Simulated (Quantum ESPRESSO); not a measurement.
# Carriers in NaMgBr3 (invented, perovskite type), part 3 of 6

How do electrons and holes move in NaMgBr3 (invented, perovskite type)? Find the band edges, their curvature and the transport coefficients against doping.

Quantum ESPRESSO 7.5; DFT PBE, scalar-relativistic, plane waves, GBRV ultrasoft pseudopotentials.

So far, gap on the ground-state mesh (eV): step 2 (a first look on a coarse mesh) 2.64; step 3 (relaxing cell and atoms, occupations fixed, SCF threshold …) 2.74. The relaxed cell has a = 5.311 Å (conventional setting).

**4. Ground state**

The self-consistent density of the unstrained cell, on which its band runs build.

The input, scf.in:

```
&control
   calculation = 'scf'
   prefix = 'x'
   outdir = './tmp'
   pseudo_dir = './pseudo'
   tprnfor = .true.
   tstress = .true.
/
&system
   ibrav = 0
   nat = 5
   ntyp = 3
   ecutwfc = 45.0
   ecutrho = 270.0
   occupations = 'fixed'
   nbnd = 22
/
&electrons
   conv_thr = 1.0d-12
   mixing_beta = 0.7
   electron_maxstep = 100
/
ATOMIC_SPECIES
 Na     22.9898  Na.upf
 Mg     24.3050  Mg.upf
 Br     79.9040  Br.upf
CELL_PARAMETERS angstrom
     5.311130899    0.000000000    0.000000000
     0.000000000    5.311130899    0.000000000
     0.000000000    0.000000000    5.311130899
ATOMIC_POSITIONS crystal
 Na     0.000000000   0.000000000   0.000000000
 Mg     0.500000000   0.500000000   0.500000000
 Br     0.500000000   0.500000000   0.000000000
 Br     0.500000000   0.000000000   0.500000000
 Br     0.000000000   0.500000000   0.500000000
K_POINTS automatic
 4 4 4 0 0 0
```

The run is started by

```bash
OMP_NUM_THREADS=1 mpirun -n 4 pw.x -nk 4 -in scf.in > scf.out
```

The program printed:

```text
[banner, memory and clock lines left out]
Program PWSCF v.7.5

     Message from routine setup:
     using ibrav=0 with symmetry is DISCOURAGED, use correct ibrav instead

     G-vector sticks info

     bravais-lattice index     =            0
     lattice parameter (alat)  =      10.0366  a.u.
     unit-cell volume          =    1011.0150 (a.u.)^3
     number of atoms/cell      =            5
     number of atomic types    =            3
     number of electrons       =        40.00
     number of Kohn-Sham states=           22
     kinetic-energy cutoff     =      45.0000  Ry
     charge density cutoff     =     270.0000  Ry
     scf convergence threshold =      1.0E-12
     mixing beta               =       0.7000
     number of iterations used =            8  plain     mixing
     Exchange-correlation=  SLA  PW   PBX  PBC
                           (   1   4   3   4   0   0   0)

     celldm(1)=  10.036583  celldm(2)=   0.000000  celldm(3)=   0.000000
     celldm(4)=   0.000000  celldm(5)=   0.000000  celldm(6)=   0.000000

     crystal axes: (cart. coord. in units of alat)
               a(1) = (   1.000000   0.000000   0.000000 )
               a(2) = (   0.000000   1.000000   0.000000 )
               a(3) = (   0.000000   0.000000   1.000000 )

     reciprocal axes: (cart. coord. in units 2 pi/alat)
               b(1) = (  1.000000  0.000000  0.000000 )
               b(2) = (  0.000000  1.000000  0.000000 )
               b(3) = (  0.000000  0.000000  1.000000 )

     PseudoPot. # 1 for Na read from file:
     ./pseudo/Na.upf
     Pseudo is Ultrasoft, Zval =  9.0
     Using radial grid of  819 points,  5 beta functions with:
                l(1) =   0
                l(2) =   0
                l(3) =   1
                l(4) =   1
                l(5) =   2
     Q(r) pseudized with  8 coefficients,  rinner =    1.250   1.250   1.250
                                                       1.250   1.250

     PseudoPot. # 2 for Mg read from file:
     ./pseudo/Mg.upf
     Pseudo is Ultrasoft, Zval = 10.0
     Using radial grid of  821 points,  7 beta functions with:
                l(1) =   0
                l(2) =   0
                l(3) =   0
                l(4) =   1
                l(5) =   1
                l(6) =   2
                l(7) =   2
     Q(r) pseudized with  8 coefficients,  rinner =    1.200   1.200   1.200
                                                       1.200   1.200

     PseudoPot. # 3 for Br read from file:
     ./pseudo/Br.upf
     Pseudo is Ultrasoft + core correction, Zval =  7.0
     Using radial grid of  879 points,  6 beta functions with:
                l(1) =   0
                l(2) =   0
                l(3) =   1
                l(4) =   1
                l(5) =   2
                l(6) =   2
     Q(r) pseudized with  8 coefficients,  rinner =    1.100   1.100   1.100
                                                       1.100   1.100

     atomic species   valence    mass     pseudopotential
     Na                9.00    22.98980     Na( 1.00)
     Mg               10.00    24.30500     Mg( 1.00)
     Br                7.00    79.90400     Br( 1.00)

     48 Sym. Ops., with inversion, found

   Cartesian axes

     site n.     atom                  positions (alat units)
         1        Na     tau(   1) = (   0.0000000   0.0000000   0.0000000  )
         2        Mg     tau(   2) = (   0.5000000   0.5000000   0.5000000  )
         3        Br     tau(   3) = (   0.5000000   0.5000000   0.0000000  )
         4        Br     tau(   4) = (   0.5000000   0.0000000   0.5000000  )
         5        Br     tau(   5) = (   0.0000000   0.5000000   0.5000000  )

     number of k points=    10
                       cart. coord. in units 2pi/alat
        k(    1) = (   0.0000000   0.0000000   0.0000000), wk =   0.0312500
        k(    2) = (   0.0000000   0.0000000   0.2500000), wk =   0.1875000
        k(    3) = (   0.0000000   0.0000000  -0.5000000), wk =   0.0937500
        k(    4) = (   0.0000000   0.2500000   0.2500000), wk =   0.3750000
        k(    5) = (   0.0000000   0.2500000  -0.5000000), wk =   0.3750000
        k(    6) = (   0.0000000  -0.5000000  -0.5000000), wk =   0.0937500
        k(    7) = (   0.2500000   0.2500000   0.2500000), wk =   0.2500000
        k(    8) = (   0.2500000   0.2500000  -0.5000000), wk =   0.3750000
        k(    9) = (   0.2500000  -0.5000000  -0.5000000), wk =   0.1875000
        k(   10) = (  -0.5000000  -0.5000000  -0.5000000), wk =   0.0312500

     Dense  grid:    75445 G-vectors     FFT dimensions: (  54,  54,  54)

     Smooth grid:    41347 G-vectors     FFT dimensions: (  45,  45,  45)

     Initial potential from superposition of free atoms

     starting charge      39.6934, renormalised to      40.0000
     Starting wfcs are   22 randomized atomic wfcs

     per-process dynamical memory:    59.0 Mb

     Self-consistent Calculation

     iteration #  1     ecut=    45.00 Ry     beta= 0.70
     Davidson diagonalization with overlap
     ethr =  1.00E-02,  avg # of iterations =  2.6

     Threshold (ethr) on eigenvalues was too large:
     Diagonalizing with lowered threshold

     Davidson diagonalization with overlap
     ethr =  4.37E-04,  avg # of iterations =  2.3

     total energy              =    -361.67282217 Ry
     estimated scf accuracy    <       0.15814101 Ry

     iteration #  2     ecut=    45.00 Ry     beta= 0.70
     Davidson diagonalization with overlap
     ethr =  3.95E-04,  avg # of iterations =  2.1

     total energy              =    -361.71171851 Ry
     estimated scf accuracy    <       0.02065276 Ry

     iteration #  3     ecut=    45.00 Ry     beta= 0.70
     Davidson diagonalization with overlap
     ethr =  5.16E-05,  avg # of iterations =  2.3

     total energy              =    -361.71477349 Ry
     estimated scf accuracy    <       0.00065722 Ry

     iteration #  4     ecut=    45.00 Ry     beta= 0.70
     Davidson diagonalization with overlap
     ethr =  1.64E-06,  avg # of iterations =  4.5

     total energy              =    -361.71485601 Ry
     estimated scf accuracy    <       0.00005482 Ry

     iteration #  5     ecut=    45.00 Ry     beta= 0.70
     Davidson diagonalization with overlap
     ethr =  1.37E-07,  avg # of iterations =  2.0

     total energy              =    -361.71486242 Ry
     estimated scf accuracy    <       0.00000412 Ry

     iteration #  6     ecut=    45.00 Ry     beta= 0.70
     Davidson diagonalization with overlap
     ethr =  1.03E-08,  avg # of iterations =  3.0

     total energy              =    -361.71486456 Ry
     estimated scf accuracy    <       0.00000103 Ry

     iteration #  7     ecut=    45.00 Ry     beta= 0.70
     Davidson diagonalization with overlap
     ethr =  2.56E-09,  avg # of iterations =  2.0

     total energy              =    -361.71486475 Ry
     estimated scf accuracy    <       0.00000002 Ry

     iteration #  8     ecut=    45.00 Ry     beta= 0.70
     Davidson diagonalization with overlap
     ethr =  4.30E-11,  avg # of iterations =  4.1

     total energy              =    -361.71486477 Ry
     estimated scf accuracy    <          5.6E-09 Ry

     iteration #  9     ecut=    45.00 Ry     beta= 0.70
     Davidson diagonalization with overlap
     ethr =  1.40E-11,  avg # of iterations =  2.0

     total energy              =    -361.71486477 Ry
     estimated scf accuracy    <          1.9E-11 Ry

     iteration # 10     ecut=    45.00 Ry     beta= 0.70
     Davidson diagonalization with overlap
     ethr =  1.00E-13,  avg # of iterations =  5.9

     total energy              =    -361.71486477 Ry
     estimated scf accuracy    <          1.2E-11 Ry

     iteration # 11     ecut=    45.00 Ry     beta= 0.70
     Davidson diagonalization with overlap
     ethr =  1.00E-13,  avg # of iterations =  2.0

     End of self-consistent calculation

          k = 0.0000 0.0000 0.0000 (  5137 PWs)   bands (ev):

   -73.1657 -49.7445 -39.9291 -39.9291 -39.9291 -21.6438 -21.6438 -21.6438
   -11.9337 -11.1797 -11.1797  -1.2288  -1.2288  -1.2288   1.0765   1.0765
     1.0765   1.3437   1.3437   1.3437   4.6162   5.0798

          k = 0.0000 0.0000 0.2500 (  5161 PWs)   bands (ev):

   -73.1657 -49.7445 -39.9292 -39.9291 -39.9291 -21.6439 -21.6438 -21.6438
   -11.8432 -11.2760 -11.1767  -1.1220  -1.1020  -1.1020   0.6785   0.8855
     0.8855   0.9664   1.2664   1.2664   5.5475   5.7785

          k = 0.0000 0.0000-0.5000 (  5110 PWs)   bands (ev):

   -73.1657 -49.7445 -39.9292 -39.9291 -39.9291 -21.6440 -21.6438 -21.6438
   -11.6988 -11.4263 -11.1737  -0.9410  -0.9410  -0.9094   0.0489   0.6096
     0.6096   0.8628   1.2520   1.2520   6.8586   6.9085

          k = 0.0000 0.2500 0.2500 (  5169 PWs)   bands (ev):

   -73.1657 -49.7445 -39.9292 -39.9292 -39.9291 -21.6439 -21.6439 -21.6438
   -11.7591 -11.3013 -11.2313  -1.5635  -0.9700  -0.4803   0.0370   0.7654
     0.8476   1.0398   1.0581   1.4361   6.1195   6.3629

          k = 0.0000 0.2500-0.5000 (  5166 PWs)   bands (ev):

   -73.1657 -49.7445 -39.9292 -39.9292 -39.9291 -21.6440 -21.6439 -21.6438
   -11.6196 -11.4210 -11.2469  -1.7025  -0.7986  -0.3437  -0.0263   0.4766
     0.6268   0.9683   1.0376   1.4927   7.0308   7.3743

          k = 0.0000-0.5000-0.5000 (  5216 PWs)   bands (ev):

   -73.1657 -49.7445 -39.9292 -39.9292 -39.9292 -21.6440 -21.6440 -21.6438
   -11.4447 -11.4158 -11.4158  -1.9993  -0.6116  -0.6054   0.4851   0.4851
     0.6443   0.6443   0.7468   1.8593   7.1259   8.8231

          k = 0.2500 0.2500 0.2500 (  5166 PWs)   bands (ev):

   -73.1657 -49.7445 -39.9292 -39.9292 -39.9292 -21.6439 -21.6439 -21.6439
   -11.6849 -11.2974 -11.2974  -2.0096  -0.3940  -0.3940  -0.0660   0.3082
     0.3082   1.4440   1.4451   1.4451   6.4595   6.6057

          k = 0.2500 0.2500-0.5000 (  5128 PWs)   bands (ev):

   -73.1657 -49.7445 -39.9292 -39.9291 -39.9291 -21.6440 -21.6439 -21.6439
   -11.5582 -11.4161 -11.2936  -2.2458  -0.3656  -0.1566  -0.1362  -0.0868
     0.5635   1.3386   1.4535   1.5761   6.6262   7.4732

          k = 0.2500-0.5000-0.5000 (  5140 PWs)   bands (ev):

   -73.1657 -49.7445 -39.9292 -39.9292 -39.9291 -21.6440 -21.6440 -21.6439
   -11.4258 -11.4112 -11.4112  -2.5600  -0.5647  -0.2170  -0.2170   0.1661
     0.7538   1.4551   1.4551   1.8656   6.2667   8.3301

          k =-0.5000-0.5000-0.5000 (  5232 PWs)   bands (ev):

   -73.1657 -49.7445 -39.9292 -39.9292 -39.9292 -21.6440 -21.6440 -21.6440
   -11.4066 -11.4066 -11.4066  -2.9126  -0.5158  -0.5158  -0.5158   0.7609
     0.7609   1.8720   1.8720   1.8720   5.7578   7.7250

     highest occupied, lowest unoccupied level (ev):     1.8720    4.6162

!    total energy              =    -361.71486477 Ry
     estimated scf accuracy    <          4.8E-13 Ry

     The total energy is the sum of the following terms:
     one-electron contribution =    -217.70909897 Ry
     hartree contribution      =     115.93443336 Ry
     xc contribution           =    -109.81658503 Ry
     ewald contribution        =    -150.12361413 Ry

     convergence has been achieved in  11 iterations

     Forces acting on atoms (cartesian axes, Ry/au):

     atom    1 type  1   force =     0.00000000    0.00000000    0.00000000
     atom    2 type  2   force =     0.00000000    0.00000000    0.00000000
     atom    3 type  3   force =     0.00000000    0.00000000    0.00000000
     atom    4 type  3   force =     0.00000000    0.00000000    0.00000000
     atom    5 type  3   force =     0.00000000    0.00000000    0.00000000

     Total force =     0.000000     Total SCF correction =     0.000000

     Computing stress (Cartesian axis) and pressure

          total   stress  (Ry/bohr**3)                   (kbar)     P=        0.01
   0.00000007   0.00000000   0.00000000            0.01        0.00        0.00
   0.00000000   0.00000007   0.00000000            0.00        0.01        0.00
   0.00000000   0.00000000   0.00000007            0.00        0.00        0.01

     XML data file, charge density, pseudopotentials, collected wavefunctions
```

Wall time 12 s (4 MPI ranks of Intel Xeon Platinum 8488C (Sapphire Rapids), shared host); peak memory 0.19 GiB.

At this level the gap is 2.74 eV on the k-mesh of the self-consistent run, which can miss the band edges.

(Part 3 of 6 ends here.)

[Launcher and loader lines and one remark on files are left out of these logs.]

[Logs are printed without paths, hosts, clocks, repeated set-up lines and the standing remarks that a program may print on its own settings, such as how far it seeks lower states.]

[Hosts, paths, dates, database ids (printed as entryN), source tags and the programs' standing remarks are cut or masked in the printed files.]
